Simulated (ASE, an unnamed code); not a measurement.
# 1T-ZrS2 zigzag nanoribbon, bare edges, Se on S sites (68 atoms): support functions against a reference, part 2 of 2

Aim: test how closely localised support functions follow the reference on 1T-ZrS2 zigzag nanoribbon, bare edges, Se on S sites (68 atoms), and at what cost. A setting counts as converged where the r.m.s. difference of forces stays under 1 % of the r.m.s. force.

unnamed code; Kohn-Sham DFT, PBE, PAW (set soft_2, large core), plane waves.

The cell: 24 Zr, 38 S and 6 Se. Beside vacuum, support functions can miss their usual error bounds without a warning. The main run has no spin polarisation. Sampling is at Γ alone, for a cell whose periodic width is 15 Å.

So far. Step 2 (Plane-wave single point): Mean Löwdin charges: S -0.35, Se -0.23, Zr +0.75 e (they miss 0.60 % of the electrons, so they add up to more than the cell's charge). Within 0.4 eV of the Fermi level the largest share is Zr d (76 % of the projected weight).

## 3. Structure statistics

Bonds and neighbours are counted at the geometry of the runs.

Normalised to the volume that the atoms fill. g(r), total and by pair (bins of 0.2 Å):

```csv
r (Å),total,S-S,S-Zr,S-Se,Zr-Zr,Zr-Se,Se-Se
2.50,4.12,0.00,8.95,0.00,0.00,9.30,0.00
2.70,0.52,0.00,1.15,0.00,0.00,1.11,0.00
2.90,0.00,0.00,0.00,0.00,0.00,0.00,0.00
3.10,0.00,0.00,0.00,0.00,0.00,0.00,0.00
3.30,0.00,0.00,0.00,0.00,0.00,0.00,0.00
3.50,0.49,1.26,0.00,0.76,0.00,0.00,2.40
3.70,3.83,6.70,0.00,5.09,9.14,0.00,11.41
3.90,0.00,0.00,0.00,0.00,0.00,0.00,0.00
4.10,0.00,0.00,0.00,0.00,0.00,0.00,0.00
4.30,0.00,0.00,0.00,0.00,0.00,0.00,0.00
4.50,1.39,0.00,3.03,0.00,0.00,3.06,0.00
4.70,0.00,0.00,0.00,0.00,0.00,0.00,0.00
4.90,0.00,0.00,0.00,0.00,0.00,0.00,0.00
5.10,0.50,1.25,0.00,1.10,0.00,0.00,0.00
5.30,0.01,0.03,0.00,0.00,0.00,0.00,0.00
5.50,0.00,0.00,0.00,0.00,0.00,0.00,0.00
5.70,1.26,0.00,2.86,0.00,0.00,2.19,0.00
5.90,0.34,0.00,0.69,0.00,0.00,1.01,0.00
6.10,0.00,0.00,0.00,0.00,0.00,0.00,0.00
6.30,1.53,2.89,0.00,2.98,2.62,0.00,0.76
6.50,0.02,0.04,0.00,0.06,0.05,0.00,0.00
6.70,0.00,0.00,0.00,0.00,0.00,0.00,0.00
6.90,0.00,0.00,0.00,0.00,0.00,0.00,0.00
7.10,0.00,0.00,0.00,0.00,0.00,0.00,0.00
7.30,0.69,1.04,0.00,1.13,2.00,0.00,0.57
7.50,0.00,0.00,0.00,0.04,0.00,0.00,0.00
7.70,0.75,0.00,1.66,0.00,0.00,1.53,0.00
7.90,0.04,0.00,0.07,0.00,0.00,0.25,0.00
```

Bonds by pair of elements; cutoffs follow the first minimum of g(r), held within bounds set by covalent radii, and pairs that aren't listed don't count as bonded:

```csv
pair A-B,cutoff (Å),bonds,mean length (Å),spread (Å),shortest (Å),B about A,A about B
S-Zr,3.02,110,2.57,0.026,2.51,2.90,4.58
Zr-Se,3.02,18,2.58,0.026,2.52,0.75,3
```

How many atoms have how many bonded neighbours:

```csv
element,mean,2,3,5,6
S,2.90,4,34,0,0
Se,3,0,6,0,0
Zr,5.33,0,4,4,16
```

Bond angles, per cent of each kind in bins of 5°:

```csv
angle (°),S-Zr-S,Zr-S-Zr,S-Zr-Se,Zr-Se-Zr
85–90,44.1,15.1,38.9,27.8
90–95,36.7,84.9,38.9,72.2
95–100,0.0,0.0,0.0,0.0
100–105,0.0,0.0,0.0,0.0
105–110,0.0,0.0,0.0,0.0
110–115,0.0,0.0,0.0,0.0
115–120,0.0,0.0,0.0,0.0
120–125,0.0,0.0,0.0,0.0
125–130,0.0,0.0,0.0,0.0
130–135,0.0,0.0,0.0,0.0
135–140,0.0,0.0,0.0,0.0
140–145,0.0,0.0,0.0,0.0
145–150,0.0,0.0,0.0,0.0
150–155,0.0,0.0,0.0,0.0
155–160,0.0,0.0,0.0,0.0
160–165,0.0,0.0,0.0,0.0
165–170,0.0,0.0,0.0,0.0
170–175,0.0,0.0,0.0,0.0
175–180,19.2,0.0,22.2,0.0
```

Bond angles (no mean is given where the spread exceeds 20°):

```csv
angle,count,mean (°),spread (°)
S-Zr-S,229,-,-
Zr-S-Zr,106,90.9,0.8
S-Zr-Se,54,-,-
Zr-Se-Zr,18,90.6,0.6
Se-Zr-Se,9,89.7,1
```

Bond length by coordination (bonds to H left out):

```csv
element,coordination,atoms,mean bond length (Å)
S,2,4,2.57
S,3,34,2.57
Zr,3,4,2.58
Zr,5,4,2.57
Zr,6,16,2.57
```

By these cutoffs 89 % of S atoms have 3, all Se atoms have 3 and 67 % of Zr atoms have 6 bonded neighbours.

A closer look about Zr33, which has 5 bonded neighbours where the commonest count for Zr is 6: 13 atoms, nearest first, numbered in the order of the input, with positions taken from that point.

```csv
atom,x,y,z,distance (Å),bonds,Löwdin charge (e),Fx,Fy,Fz (eV/Å)
Zr33,0.00,0.00,0.00,0.00,5,0.87,0.41,0.04,-2.39
S32,-0.02,-2.06,-1.49,2.54,3,-0.27,0.15,0.33,0.28
S31,-1.85,-1.04,1.41,2.54,3,-0.38,0.20,0.14,0.85
S34,-1.83,1.06,-1.44,2.56,2,-0.39,0.11,-0.23,1.34
S48,1.86,-1.07,1.44,2.59,3,-0.42,-0.17,0.37,0.27
S51,1.84,1.08,-1.49,2.60,2,-0.43,-0.08,-0.53,1.73
Zr16,-3.62,0.02,-0.01,3.62,5,0.88,-0.79,-0.25,-2.45
Zr30,-1.83,-3.14,-0.02,3.63,6,0.81,-0.32,-0.59,0.23
Zr47,1.82,-3.17,-0.06,3.65,6,0.81,0.20,-0.25,0.27
Zr50,3.66,0.01,-0.02,3.66,5,0.88,0.01,-0.03,-2.42
S28,0.04,-4.23,1.43,4.46,3,-0.34,-0.17,0.11,-0.05
S15,-3.65,-2.13,-1.49,4.48,3,-0.28,0.06,0.70,0.31
S49,3.68,-2.10,-1.47,4.49,3,-0.28,-0.15,0.52,0.12
```

The column of bonds counts only the pairs S-Zr within 3.02 Å, Zr-Se within 3.02 Å; other neighbours, such as metal atoms beside each other in a compound, aren't counted, and periodic images can show an atom twice.

## 4. Support functions medium

With localised support functions most steps grow linearly with size, though the diagonalisation grows faster unless the density matrix is cut; this run measures error and cost at this size.

This step: Kohn-Sham DFT, PBE, PAW (set soft_2, large core), localised support functions (medium) (unnamed code).

input.yaml

```yaml
crystal:
  lattice:
    - [14.64, 0.0, 0.0]
    - [0.0, 26.90482, 0.0]
    - [0.0, 0.0, 12.92]
  atoms:
    [... the 68 atom lines of step 2 ...]
kpoints:
  mp_grid: { grid: [1, 1, 1] }
hamiltonian:
  xc: pbe
  pseudopotentials: { kind: paw, core: large }
scf:
  occupations: { method: gaussian, width: 0.025 }
  eigensolver: { kind: { support_functions: { accuracy: medium } } }
  mixing: { beta: 0.2 }
  max_iter: 150
output:
  forces: true
  eigenvalues: true
```

Launch:

```bash
> dft run input.yaml --threads 8 --pin off --max-ram 15872MiB --backend cpu --events-out ev --progress --plain --runs-dir out
```

Numbers of over 12 decimals in the logs are rounded to 6 here.

The program printed:

```text
Warning: scf.eigensolver.kind.support_functions: disabling space-group detection — the functions' gradient is summed over unrotated k-points, so no spatial operation reduces the k-mesh or symmetrises the density; time reversal is kept, so that k and −k are solved as one point where they differ and the mesh holds both, and exact exchange and, on two spinor components, a DFT+U term hold to it where the run has them: [...]
settings of this run that can trade accuracy for cost: scf.eigensolver.kind.support_functions [...]
[...]
Crystal: 68 atoms, lattice volume = 5089.014 Å³
Basis set: ecut = 420 eV, 99523 PW (Γ), exchange–correlation on 200×360×180 points (8 copies of the dense FFT grid, shifted against one another)
Bands: 332, of which v1, the nominal top of the filled ones, is band 276 counted from 1 (275 counted from 0)
Symmetry: 1 space group operations
k-points: 1
[...]
SCF iter   1: F=—  HF=-150245.319155 eV  |F-HF|=—  |Δ(HF+E_count)|=         —  Δρ=2.66e-2  dr2=1.88e2  ethr=1.00e-1
[...]
SCF iter  26: F=—  HF=-150245.284969 eV  |F-HF|=—  |Δ(HF+E_count)|=   1.81e-4  Δρ=3.43e-6  dr2=2.09e-6  ethr=1.58e-9  κ⁻¹=1.8e-5(r=7)
SCF iter  27: F=-150245.285125 eV  HF=-150245.284993 eV  |F-HF|=1.31e-4  |Δ(HF+E_count)|=   2.47e-5  Δρ=3.06e-6  dr2=1.36e-6  ethr=3.79e-10
SCF 1 converged in 27 iterations: F = -150245.287829 eV  dr2 = 1.36e-6
[...]
SCF converged after 27 iterations
Stability not checked: this state was not tested for a lower state beside it, because the mixer in use, unlike msr1, does not test its closes by its own steps (another_mixer; see scf.mixing.algorithm and scf.lower_state_search)
Free energy (F): -150245.287829 eV
[...]
Internal energy: -150245.284673 eV  (E = F + TS)
E sigma→0 (E₀):  -150245.286251 eV
Entropy (-TS):   -0.003156 eV (-0.046 meV/atom)
Fermi energy:    -0.648793 eV
[...]
Σ components = -150245.287829   (vs F -150245.287829, Δ=0.00e0)
--- Forces (eV/Å), atoms counted from 1 ---
  atom   1  Zr    -0.55933236     1.81595105     0.28832914
  atom   2  S     -0.00497051    -1.28313107     0.26055850
  atom   3  Se     0.05347790    -1.22738025    -1.27127727
  atom   4  Zr    -0.65508489     1.71730141    -0.23251671
[...]
atom  68  S     -0.09904249    -0.41329643     1.62271039
  max |Σ_I F_I| component: 4.35e-3 eV/Å
--- Band table (eV) ---
[...]
```

Run time: 3 min. Hardware: 8 threads of Arm Neoverse V2, shared host; peak memory 6.2 GiB.

The program notes that the band table was not solved further than the SCF left it and it switched symmetry off. Further notices: vacuum switching off with vacuum.

Keys that differ from the reference: support_functions.accuracy = "medium", scf.max_iter = 150 and scf.mixing.beta = 0.2.

Forces differ from the reference by 0.33 meV/Å r.m.s., 0.044 % of their size, well within a tolerance of 1 %; the energy by -0.35 meV/atom. It took 3 min and 27 cycles; the reference's time can't be set against it, since the two runs asked for unlike analyses.

## 5. What each setting buys

Differences are against the plane-wave reference (Kohn-Sham DFT, PBE, PAW (set soft_2, large core), plane waves), whose r.m.s. force component is 0.750 eV/Å. Energies are set beside the reference only for runs with its functional, potentials and electron count. Times are for 8 threads of Arm Neoverse V2, shared host. The reference's time includes the DOS and grids, which some other runs skip.

```csv
run,"Δ force, r.m.s. (meV/Å)",share of r.m.s. force (%),Δ energy (meV/atom),Δ gap (eV),cycles,time,host memory (GiB)
reference,-,-,-,-,22,70 s,5.2
support functions medium,0.331,0.0442,-0.348,-1.0e-4,27,3 min,6.2
```

## 6. Outcome

| Item | Value |
| --- | --- |
| free energy per atom | -2209.4892 eV/atom |
| r.m.s. force component | 0.7496 eV/Å |
| spacing of highest filled and lowest empty level | 0.0746 eV |
| wall time of the 2 DFT runs | 4.2 min |

Against plane waves at 420 eV, the forces differ by 0.33 meV/Å (0.044 %) with support functions medium. At 68 atoms the run with support functions medium takes roughly 2.6 times the time of plane waves (whose run also made extra analyses, so the like-for-like ratio is larger), in 27 SCF cycles against 22. Differences between support functions and plane waves include what basis error the plane-wave run still has.

The highest filled and lowest empty levels lie only 0.075 eV apart (at Γ alone), which on so few k-points needn't be a gap. Counting bonds as in the table, 89 % of S atoms have 3, all Se atoms have 3 and 67 % of Zr atoms have 6 bonded neighbours.

**Limits.** The geometry was built by rule, was displaced at random and isn't relaxed at this level: its force components are 0.75 eV/Å r.m.s.

[Logs are printed without paths, hosts, clocks, repeated set-up lines and the standing remarks that a program may print on its own settings, such as how far it seeks lower states.]

[Hosts, paths, dates, database ids (printed as entryN), source tags and the programs' standing remarks are cut or masked in the printed files.]
